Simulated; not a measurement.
# Scatterers in a linear Na chain, part 2 of 5

Aim: how strongly do single defects scatter electrons in this chain?

DFT LDA, plane waves, PAW; relaxation of a chain's period (the session's first sound run).

So far. Step 2 (Relaxing the period): The cell's length comes to 3.260 Å with no moment.

## (3) The wire at its relaxed period

This step: DFT LDA, plane waves, PAW; channels and complex bands of a perfect chain.

At the relaxed period the Bloch states of the perfect chain are found at each energy: those that move forward count the open channels, and those that decay describe how a disturbance dies away inside the wire itself. An energy step of 0.035 eV is under the 0.039 eV that the program asks for its thermal average at 300 K.

The input, input.yaml:

```yaml
crystal:
  lattice:
    - [7.5, 0.0, 0.0]
    - [0.0, 7.5, 0.0]
    - [0.0, 0.0, 3.2597363986]
  atoms:
    - { symbol: Na, position: [0.5, 0.5, 0.0] }
kpoints:
  mp_grid: { grid: [1, 1, 25] }
scf:
  occupations: { method: fermi_dirac, width: 0.05 }
hamiltonian:
  xc: lda
output:
  transmission:
    e_range: [-2, 2]
    de: 0.035
    kmesh: [1, 1]
    reduced_basis: true
    leads: [[0, 0]]
```

Started as:

```console
$ dft run input.yaml --threads 4 --pin off --max-ram 8192MiB --backend cpu --events-out ev --progress --plain --runs-dir out
```

Numbers of over 12 decimals in the logs are rounded to 6 here.

The program printed:

```text
[...]
Crystal: 1 atoms, lattice volume = 183.360 Å³
Basis set: ecut = 420 eV, 3587 PW (Γ)
Bands: 9, of which v1, the nominal top of the filled ones, is band 5 counted from 1 (4 counted from 0)
Symmetry: 16 space group operations
[...]
k-points: 13 of 25
[...]
SCF iter   1: F=—  HF=-1466.058561 eV  |F-HF|=—  |Δ(HF+E_count)|=         —  Δρ=2.65e-3  dr2=1.62e-2  ethr=1.77e-3  ⟨swp⟩=4.9  Hψ=727  notcnv=0
[...]
SCF iter   6: F=-1466.059287 eV  HF=-1466.059287 eV  |F-HF|=2.61e-11  |Δ(HF+E_count)|=   1.71e-9  Δρ=1.49e-7  dr2=5.74e-11  ethr=1.03e-10  ⟨swp⟩=2.2  Hψ=377  notcnv=0
SCF 1 converged in 6 iterations: F = -1466.059287 eV  dr2 = 5.74e-11
[...]
transmission: 5 of 30 steps passed
transmission: 10 of 30 steps passed
[...]
transmission: 30 of 30 steps passed
SCF converged after 6 iterations
Free energy (F): -1466.059287 eV
[...]
Internal energy: -1466.054239 eV  (E = F + TS)
E sigma→0 (E₀):  -1466.056763 eV
Entropy (-TS):   -0.005049 eV (-5.049 meV/atom)
Fermi energy:    -2.340176 eV
[...]
--- Band table (eV; the first three rows and the last of 13) ---
[...]
--- Transmission ---
  basis      : 497 plane waves across, 5 finite elements along
  points     : 1, standing for a mesh of 1 x 1
  filling    : by the input's occupations and mesh, since the crystals that have channels conduct as metals do. If one of these is a semiconductor, that mesh has misplaced its level
  energies   : 115 from -2.000000 to 1.990000 eV about the Fermi level, 0.035000 eV apart; the leads are filled to 0.000000 eV, and channels, transmission and decay are at -0.005000 eV
  crystal 0  : Na1, at the sites [0, 0], period 3.2597 Å: whole cells are its period
    offset         : up to 0.0000 Å between an atom of the period and one for which it stands
    filled         : 16.9 meV under the level at which it is neutral
    channels       : 1.000000e0 a spin
    conductance    : 1.3774e14 S/m² at 300 K; may be off by some 0.0 % by where its bands' edges are placed, 0.0 % from the distance to neutral
```

Elapsed: 6.9 s, on 4 threads of Intel Xeon Platinum 8259CL at 2.50GHz (Skylake/Cascade Lake), shared host; peak memory 0.41 GiB; 22 s of CPU time.

Numbers from this step:

- energy at zero smearing: -1466.0568 eV
- channels at the energy nearest the Fermi level, one spin: 1
- conductance of the lead as this run defines it: 1.0000 G₀
- band gap: 0 eV

Table of open channels of the lead, one spin by energy, zero at the Fermi level:

energy (eV), open channels of the lead, one spin and a bar:
```
    -2.00       0.00 
    -1.90       0.00 
    -1.79       0.00 
    -1.69       0.00 
    -1.58       0.00 
    -1.48       0.00 
    -1.37       0.00 
    -1.23       0.00 
    -1.12       0.00 
    -1.02       0.00 
    -0.92       0.00 
    -0.81       1.00 ##############################
    -0.70       1.00 ##############################
    -0.60       1.00 ##############################
    -0.49       1.00 ##############################
    -0.39       1.00 ##############################
    -0.28       1.00 ##############################
    -0.18       1.00 ##############################
    -0.07       1.00 ##############################
    -0.01       1.00 ##############################
     0.07       1.00 ##############################
     0.17       1.00 ##############################
     0.28       1.00 ##############################
     0.38       1.00 ##############################
     0.48       1.00 ##############################
     0.59       1.00 ##############################
     0.69       1.00 ##############################
     0.80       1.00 ##############################
     0.91       1.00 ##############################
     1.01       1.00 ##############################
     1.11       1.00 ##############################
     1.22       1.00 ##############################
     1.36       1.00 ##############################
     1.47       1.00 ##############################
     1.57       1.00 ##############################
     1.68       1.00 ##############################
     1.78       1.00 ##############################
     1.89       1.00 ##############################
     1.99       1.00 ##############################
```

The slowest values at each energy, most degenerate partners merged, listed up to 1.5 1/Å. Im kz of the slowest decaying states against energy, zero at the Fermi level:

```
energy (eV)  decay 1 (Å⁻¹)  decay 2 (Å⁻¹)  decay 3 (Å⁻¹)  decay 4 (Å⁻¹)
     -2.000          0.531           1.08           1.10           1.19
     -1.790          0.479           1.05           1.08           1.16
     -1.615          0.431           1.03           1.06           1.14
     -1.405          0.364           1.00           1.03           1.12
     -1.195          0.282          0.972           1.01           1.09
     -0.985          0.162          0.942          0.981           1.07
     -0.810          0.916          0.959           1.05           1.27
     -0.600          0.883          0.931           1.02           1.25
     -0.390          0.850          0.903          0.993           1.23
     -0.215          0.821          0.879          0.969           1.21
     -0.005          0.785          0.848          0.940           1.19
      0.205          0.747          0.817          0.910           1.16
      0.415          0.707          0.784          0.880           1.14
      0.590          0.673          0.755          0.853           1.12
      0.800          0.628          0.719          0.820           1.09
      1.010          0.580          0.681          0.786           1.07
      1.185          0.537          0.648          0.756           1.05
      1.395          0.480          0.605          0.719           1.02
      1.605          0.416          0.559          0.679          0.993
      1.815          0.339          0.509          0.637          0.965
```

By hand: the program gives 1.3774 × 10^14 S/m² over the cell's cross-section of 56.25 Å² = 5.625 × 10^-19 m², so one cell conducts 7.748 × 10^-5 S. Divided by G0 = 2e²/h = 7.748 × 10^-5 S this is 1.000 G0, a resistance of 12.9 kΩ.

At the computed energy nearest the Fermi level there are 1 channel a spin, and the thermal average gives 1.000 G₀.

## (4) Relaxing the junction, 14 atoms, spin none

This step: DFT LDA, plane waves, PAW; relaxation of a junction in a chain, ends held.

System of this step: linear Na chain, HH set into the chain. The cell holds 14 atoms: 12 Na and 2 H. Its edges and angles: a = 7.500 Å, b = 7.500 Å, c = 40.622 Å, α = 90.0°, β = 90.0°, γ = 90.0°. Regions: held atoms, 7 atoms (7 Na); free atoms, 7 atoms (5 Na and 2 H). Vacuum lies along a and b. The structure's axis is c.

7 atoms at the defect are free to relax, while 7 stay where the perfect chain has them, so that the ends still repeat as a lead.

The input, input.yaml:

```yaml
crystal:
  lattice:
    - [7.5, 0.0, 0.0]
    - [0.0, 7.5, 0.0]
    - [0.0, 0.0, 40.6222367835]
  atoms:
    - { symbol: Na, position: [0.5, 0.5, 0.0] }
    - { symbol: Na, position: [0.5, 0.5, 0.080245123] }
    - { symbol: Na, position: [0.5, 0.5, 0.160490247] }
    - { symbol: Na, position: [0.5, 0.5, 0.24073537] }
    - { symbol: Na, position: [0.5, 0.5, 0.320980493] }
    - { symbol: Na, position: [0.5, 0.5, 0.401225616] }
    - { symbol: Na, position: [0.5, 0.5, 0.48147074] }
    - { symbol: Na, position: [0.5, 0.5, 0.598774384] }
    - { symbol: Na, position: [0.5, 0.5, 0.679019507] }
    - { symbol: Na, position: [0.5, 0.5, 0.75926463] }
    - { symbol: Na, position: [0.5, 0.5, 0.839509753] }
    - { symbol: Na, position: [0.5, 0.5, 0.919754877] }
    - { symbol: H, position: [0.5, 0.5, 0.527541566] }
    - { symbol: H, position: [0.5, 0.5, 0.548466066] }
kpoints:
  mp_grid: { grid: [1, 1, 2] }
scf:
  occupations: { method: fermi_dirac, width: 0.05 }
hamiltonian:
  xc: lda
relax:
  constraints: [{ sites: [0, 1, 2, 3, 9, 10, 11] }]
  f_tol: 0.03
  max_steps: 40
```

The program printed:

```text
[...]
Crystal: 14 atoms, lattice volume = 2285.001 Å³
Basis set: ecut = 420 eV, 44703 PW (Γ)
Bands: 69, of which v1, the nominal top of the filled ones, is band 55 counted from 1 (54 counted from 0)
Symmetry: 8 space group operations
[...]
k-points: 2
[...]
SCF iter   1: F=—  HF=-17623.337808 eV  |F-HF|=—  |Δ(HF+E_count)|=         —  Δρ=3.38e-3  dr2=4.35e0  ethr=1.77e-3  ⟨swp⟩=14.0  Hψ=712  notcnv=0  defer=1
[...]
SCF iter   6: F=-17623.051743 eV  HF=-17623.051750 eV  |F-HF|=7.03e-6  |Δ(HF+E_count)|=   1.45e-5  Δρ=2.03e-5  dr2=1.49e-5  ethr=2.05e-8  ⟨swp⟩=4.5  Hψ=489  notcnv=0
SCF 1 converged in 6 iterations: F = -17623.051743 eV  dr2 = 1.49e-5
[...]
relax step   1: F+E_penalty+E_count = -17623.05174337 eV  Δ(F+E_penalty+E_count) = +0.000e0 eV  max|allowed force component| = 1.540e0 eV/Å  Δτ_max = 0.0000 Å  (6 SCF iters, dr2 threshold 2.25e-5 eV, accepted)
[...]
SCF iter   3: F=-17623.239222 eV  HF=-17623.239263 eV  |F-HF|=4.14e-5  |Δ(HF+E_count)|=   7.95e-5  Δρ=4.66e-5  dr2=9.92e-5  ethr=9.09e-8  ⟨swp⟩=4.0  Hψ=595  notcnv=0
SCF 2 converged in 3 iterations: F = -17623.239222 eV  dr2 = 9.92e-5
relax step   2: F+E_penalty+E_count = -17623.23922177 eV  Δ(F+E_penalty+E_count) = -1.875e-1 eV  max|allowed force component| = 5.396e-1 eV/Å  Δτ_max = 0.1580 Å  (3 SCF iters, dr2 threshold 1.00e-4 eV, accepted)
SCF iter   1: F=—  HF=-17623.306511 eV  |F-HF|=—  |Δ(HF+E_count)|=         —  Δρ=5.12e-4  dr2=1.34e-2  ethr=2.03e-4  ⟨swp⟩=7.5  Hψ=419  notcnv=0  defer=4
[...]
SCF iter   5: F=-17623.305321 eV  HF=-17623.305322 eV  |F-HF|=1.14e-6  |Δ(HF+E_count)|=   9.68e-6  Δρ=3.95e-6  dr2=1.79e-6  ethr=1.65e-8  ⟨swp⟩=4.5  Hψ=383  notcnv=0
SCF 3 converged in 5 iterations: F = -17623.305321 eV  dr2 = 1.79e-6
[...]
relax step   3: F+E_penalty+E_count = -17623.30532114 eV  Δ(F+E_penalty+E_count) = -6.610e-2 eV  max|allowed force component| = 4.695e-1 eV/Å  Δτ_max = 0.1351 Å  (5 SCF iters, dr2 threshold 1.82e-5 eV, accepted)
[...]
relax step   4: F+E_penalty+E_count = -17623.33338597 eV  Δ(F+E_penalty+E_count) = -2.806e-2 eV  max|allowed force component| = 7.648e-2 eV/Å  Δτ_max = 0.1246 Å  (4 SCF iters, dr2 threshold 2.71e-5 eV, accepted)
SCF iter   1: F=—  HF=-17623.340155 eV  |F-HF|=—  |Δ(HF+E_count)|=         —  Δρ=4.50e-4  dr2=6.34e-3  ethr=5.38e-5  ⟨swp⟩=6.0  Hψ=377  notcnv=0  defer=4
[...]
SCF iter   6: F=-17623.338793 eV  HF=-17623.338793 eV  |F-HF|=1.19e-8  |Δ(HF+E_count)|=   6.87e-9  Δρ=9.03e-7  dr2=1.49e-8  ethr=9.09e-11  ⟨swp⟩=5.0  Hψ=392  notcnv=0
SCF 5 converged in 6 iterations: F = -17623.338793 eV  dr2 = 1.49e-8
relax step   5: F+E_penalty+E_count = -17623.33879296 eV  Δ(F+E_penalty+E_count) = -5.407e-3 eV  max|allowed force component| = 1.966e-2 eV/Å  Δτ_max = 0.0599 Å  (6 SCF iters, accepted)
NSCF: frozen V_eff on 2 k-points
the band table was solved once a step of the walk had ended and its energy, with any forces and stress, was formed, with the checks that follow a solve (868 applications of the Hamiltonian). They found nothing against the state; the energy, forces and stress were not computed again (output.eigenvalues in the input reference)
SCF converged after 6 iterations
Free energy (F): -17623.338793 eV
[...]
Internal energy: -17623.285797 eV  (E = F + TS)
E sigma→0 (E₀):  -17623.312295 eV
Entropy (-TS):   -0.052996 eV (-3.785 meV/atom)
Fermi energy:    -2.274824 eV
[...]
--- Forces (eV/Å), atoms counted from 1 ---
  atom   1  Na     0.00000000     0.00000000    -0.04091279
  atom   2  Na     0.00000000     0.00000000     0.04315050
  atom   3  Na    -0.00000000     0.00000000    -0.05235941
  atom   4  Na    -0.00000000     0.00000000    -0.06120996
  atom   5  Na    -0.00000000     0.00000000    -0.00393258
  atom   6  Na     0.00000000     0.00000000    -0.00066456
  atom   7  Na    -0.00000000     0.00000000    -0.01646574
  atom   8  Na     0.00000000     0.00000000     0.00483159
  atom   9  Na    -0.00000000     0.00000000     0.00408204
  atom  10  Na     0.00000000     0.00000000     0.12857288
  atom  11  Na     0.00000000     0.00000000    -0.05824476
  atom  12  Na     0.00000000     0.00000000     0.04511466
  atom  13  H      0.00000000     0.00000000     0.01965562
  atom  14  H      0.00000000     0.00000000    -0.01163280
  max |Σ_I F_I| component: 1.53e-5 eV/Å
--- Band table (eV) ---
  k-point 0: bands = [... 51 lower, -3.0085, -2.8889, -2.6290, -2.4567, -2.0770, -1.8516, -1.3363, -1.0994, ... 10 higher]
  k-point 1: bands = [... 51 lower, -3.0395, -2.8402, -2.6976, -2.3641, -2.1886, -1.7225, -1.4905, -0.9206, ... 10 higher]
--- Relaxed structure (5 steps of the walk, 5 accepted, 0 SCFs on fresh bases) ---
  F+E_penalty+E_count = -17623.33879296 eV   max|allowed force component| = 1.966e-2 eV/Å
  atoms:
    - { symbol: Na, position: [0.5, 0.5, 0.0] }
    - { symbol: Na, position: [0.5, 0.5, 0.080245123] }
    - { symbol: Na, position: [0.5, 0.5, 0.160490247] }
    - { symbol: Na, position: [0.5, 0.5, 0.24073537] }
    - { symbol: Na, position: [0.5, 0.5, 0.316583] }
    - { symbol: Na, position: [0.5, 0.5, 0.395257] }
    - { symbol: Na, position: [0.5, 0.5, 0.469712] }
    - { symbol: Na, position: [0.5, 0.5, 0.606275] }
    - { symbol: Na, position: [0.5, 0.5, 0.680720] }
    - { symbol: Na, position: [0.5, 0.5, 0.75926463] }
    - { symbol: Na, position: [0.5, 0.5, 0.839510] }
    - { symbol: Na, position: [0.5, 0.5, 0.919754877] }
    - { symbol: H, position: [0.5, 0.5, 0.528081] }
    - { symbol: H, position: [0.5, 0.5, 0.547498] }
```

The job ended after 22 s (4 threads; peak memory 1.7 GiB; 75 s of CPU time).

Relaxation path:

```
step  energy less that of the first step (eV)  largest force component (eV/Å)
   1                                   0.0000                          1.5397
   2                                  -0.1875                          0.5396
   3                                  -0.2536                          0.4695
   4                                  -0.2816                          0.0765
   5                                  -0.2870                          0.0197
```

The run keeps the 8 symmetry operations that it works with, so distortions that break them were not tested.

The atoms that moved most (Å):

```
atom     dx     dy      dz  length
 Na7  0.000  0.000  -0.478   0.478
 Na8  0.000  0.000   0.305   0.305
 Na6  0.000  0.000  -0.242   0.242
 Na5  0.000  0.000  -0.179   0.179
 Na9  0.000  0.000   0.069   0.069
 H14  0.000  0.000  -0.039   0.039
 H13  0.000  0.000   0.022   0.022
```

This step gave:

```yaml
energy_at_zero_smearing: -17623.3123 eV
```

The largest force component on a free atom ends at 0.020 eV/Å, under the limit of 0.03. The first H ends nearest to H at 0.79 Å. 1 atom of the wire itself, hydrogen apart, moved by over 0.45 Å, up to 0.48 Å.

(Part 2 of 5 ends here.)

[Logs are printed without paths, hosts, clocks, repeated set-up lines and the standing remarks that a program may print on its own settings, such as how far it seeks lower states.]

[Hosts, paths, dates, database ids (printed as entryN), source tags and the programs' standing remarks are cut or masked in the printed files.]
